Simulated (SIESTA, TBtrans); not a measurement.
# Green-function transport: 2 layers of MgO(001) between V(100) leads (relaxed at zero bias, lead layers held), part 3 of 3

Which level of theory is enough for the transmission of 2 layers of MgO(001) between V(100) leads (relaxed at zero bias, lead layers held)? The current runs along the third cell vector; the first and last atoms are layers of the leads.

SIESTA 5.4.2 and TBtrans 5.4.2; PBE, numerical atomic orbitals (DZP), PseudoDojo norm-conserving files converted to PSML; other levels are named step by step (the session's first sound run).

So far, conductance (G₀): step 5 (T(E) at 0 V, case PBE, DZP, periodic) 0.0102. Also open channels of the lead: step 5 2.54.

## Step 7: T(E) at 0 V, case basis SZP

This step: PBE, numerical atomic orbitals (SZP), PseudoDojo norm-conserving files converted to PSML; Hamiltonian of the periodic cell between leads' self-energies (TBtrans 5.4.2).

Contents of TBT.fdf:

```
TS.Voltage 0 eV
TBT.HS DEV.TSHS
%block TBT.k
  18 0 0 0.0
  0 18 0 0.0
  0 0 1 0.0
%endblock TBT.k
%block TBT.Contour.line
  from -1.02 eV to 1.02 eV
  delta 0.04 eV
  method mid-rule
%endblock TBT.Contour.line
TBT.T.Bulk true
TBT.DOS.Gf true
TBT.T.Eig 0
TBT.Elecs.Eta 0.0001 eV
%include DEV.fdf
```

Started as:

```console
$ OMP_NUM_THREADS=1 mpirun -n 4 tbtrans TBT.fdf > szp.tbt0.out
```

The program printed:

```text
[set-up: chosen lines alone; mixer, timer, moment and ruler lines and repeats of a warning are left out throughout]
                           *  WELCOME TO TBtrans  *
reinit: Reading from file TBT.fdf
reinit: System Label: DEV
tbt: Number of transport k-points = 164
tbt: Electronic temperature (reference)             =  300.0000 K
tbt: No applied bias
tbt:           >> Electrodes <<
tbt: >> Left
tbt:   Chemical shift                               =    0.000000 eV
tbt:   Electronic temperature                       =  300.000000 K
[...]
tbt:   Chemical shift                               =    0.000000 eV
tbt:   Electronic temperature                       =  300.000000 K
tbt:   Electrode self-energy imaginary Eta          =  0.1000E-03 eV
ts:              >> TBtrans contour <<
 Left principal cell is perfect!
 Right principal cell is perfect!
Region (8): [A]-device
  [ 7 -- 14 ]
  [ 1 -- 6 ]
  [ 15 -- 20 ]
  [ 10 -- 14 ]
Region (2): [TRI] device region
tbt: [memory] sum of electrode and sparse: 6.340 MB
tbt: Estimated file size of DEV.TBT.nc: 7.827 MB
[...]
Currents (ensure entire Fermi function window):
Left -> Right, V [V] / I [A]:  0.00000     V /  0.00000     A
Left -> Right, V [V] / P [W]:  0.00000     V /  0.00000     W
```

Elapsed: 2.9 min, on 4 MPI ranks of Arm Neoverse N1, shared host; peak memory 0.2 GiB.

Numbers from this step:

| Item | Value |
| --- | --- |
| transmission at the Fermi level | 0.01165 |
| open channels of the lead | 2.562 |
| conductance | 0.01312 G₀ |
| conductance per area | 1.14e13 S/m² |

One spin. Table of transmission by energy, zero at the Fermi level:

| energy (eV) | transmission |
| --- | --- |
| -1.000 | 0.0289 |
| -0.920 | 0.0230 |
| -0.840 | 0.0388 |
| -0.800 | 0.0116 |
| -0.760 | 0.0643 |
| -0.720 | 0.0265 |
| -0.600 | 0.0354 |
| -0.520 | 0.0113 |
| -0.440 | 0.0325 |
| -0.320 | 0.0935 |
| -0.280 | 0.0978 |
| -0.240 | 0.0762 |
| -0.160 | 0.0548 |
| -0.040 | 0.0172 |
| 0.000 | 0.0116 |
| 0.040 | 0.00983 |
| 0.160 | 0.0236 |
| 0.240 | 0.0237 |
| 0.320 | 0.0867 |
| 0.400 | 0.0875 |
| 0.440 | 0.0859 |
| 0.520 | 0.0165 |
| 0.600 | 0.00921 |
| 0.720 | 0.00941 |
| 0.800 | 0.0126 |
| 0.920 | 0.0137 |
| 1.000 | 0.0280 |

The conductance is 0.0131 G0, 29 % over that of the case PBE, DZP, periodic. That is a thermal mean; T at the Fermi level itself gives 0.0116 G0. Per area that is a resistance of 0.0879 Ω µm².

## Step 8: The ladder of levels

This step: transmission of one junction over levels of basis, functional and code, with cost (SIESTA post-processed).

The levels are set side by side. They share one geometry, unless a row names other leads, so they differ by the settings that each row names.

Times from shared hosts. Ladder, by row:

| level | program | T at E_F, sum over listed spins | conductance (G0) | r.m.s. of T(E) from the first row | core-minutes, all zero-bias steps |
| --- | --- | --- | --- | --- | --- |
| PBE, DZP, periodic | TBtrans | 0.00943 | 0.01016 | 0 | 60.12 |
| basis SZP | TBtrans | 0.01165 | 0.01312 | 0.02207 | 24.42 |

1e-10 stands for smaller values and for energies where a level's lead has no channel. Table of transmission by energy, zero at the Fermi level:

| energy (eV) | PBE, DZP, periodic | basis SZP |
| --- | --- | --- |
| -1.000 | 0.00702 | 0.0289 |
| -0.960 | 0.00785 | 0.0179 |
| -0.880 | 0.00827 | 0.0224 |
| -0.840 | 0.00890 | 0.0388 |
| -0.800 | 0.0113 | 0.0116 |
| -0.720 | 0.0126 | 0.0265 |
| -0.680 | 0.0139 | 0.0152 |
| -0.640 | 0.0147 | 0.0189 |
| -0.560 | 0.0144 | 0.0149 |
| -0.520 | 0.0173 | 0.0113 |
| -0.440 | 0.0291 | 0.0325 |
| -0.400 | 0.0237 | 0.0418 |
| -0.360 | 0.0364 | 0.0637 |
| -0.320 | 0.0446 | 0.0935 |
| -0.280 | 0.0342 | 0.0978 |
| -0.240 | 0.0311 | 0.0762 |
| -0.200 | 0.0257 | 0.0794 |
| -0.120 | 0.0145 | 0.0312 |
| -0.080 | 0.0115 | 0.0177 |
| -0.040 | 0.0102 | 0.0172 |
| 0.000 | 0.00943 | 0.0116 |
| 0.040 | 0.0105 | 0.00983 |
| 0.080 | 0.00951 | 0.00781 |
| 0.120 | 0.00970 | 0.00869 |
| 0.200 | 0.00999 | 0.00869 |
| 0.240 | 0.0153 | 0.0237 |
| 0.280 | 0.0800 | 0.0517 |
| 0.320 | 0.0977 | 0.0867 |
| 0.360 | 0.0959 | 0.0693 |
| 0.400 | 0.0927 | 0.0875 |
| 0.440 | 0.0312 | 0.0859 |
| 0.520 | 0.00767 | 0.0165 |
| 0.560 | 0.00532 | 0.0314 |
| 0.640 | 0.00407 | 0.00386 |
| 0.680 | 0.00555 | 0.00566 |
| 0.720 | 0.00887 | 0.00941 |
| 0.800 | 0.0169 | 0.0126 |
| 0.840 | 0.0168 | 0.0109 |
| 0.880 | 0.0170 | 0.0109 |
| 0.960 | 0.0267 | 0.0197 |
| 1.000 | 0.0320 | 0.0280 |

## Step 9: Summary of results

```
conductance, PBE, DZP, periodic                                                      : 0.0102 G₀
conductance, basis SZP                                                               : 0.0131 G₀
largest force component left on a free atom in the relaxation shown, at its settings : 0.0887 eV/Å
```

**Reading.** The conductance is 0.0102 G0 by PBE, DZP, periodic and spans 0.0102 (PBE, DZP, periodic) to 0.0131 G0 (basis SZP) over the 2 levels of the ladder counted here; side tests aren't counted. So the choice matters moderately. In the case PBE, DZP, periodic the junction passes 0.40 % of what the lead's channels allow, which is tunnelling. Among rungs that give a conductance the cost spans 24 to 60 core-minutes on shared hosts, where costs within about 30 % count as alike and the number of cycles enters too; no other level comes within 10 % of the conductance by PBE, DZP, periodic. In the case PBE, DZP, periodic T(E) doesn't run one way near the Fermi level; it lies from 0.0094 to 0.012 within 0.08 eV. The transverse mesh and the energy step were not refined, so the conductance is not shown to be converged. The barrier is strained to the lead's lattice, with one termination and registry; semilocal functionals give it too small a gap. Of the session's 8 records, 1 is not shown: repeated electrode runs and relaxations, cycles of the same form as earlier ones, some side tests of settings, or summaries that rest on unsound runs.

[Logs are printed without paths, hosts, clocks, repeated set-up lines and the standing remarks that a program may print on its own settings, such as how far it seeks lower states.]

[Hosts, paths, dates, database ids (printed as entryN), source tags and the programs' standing remarks are cut or masked in the printed files.]

[The hand estimate by Mott's formula is printed only where it lies within 25 % of the full integral.]
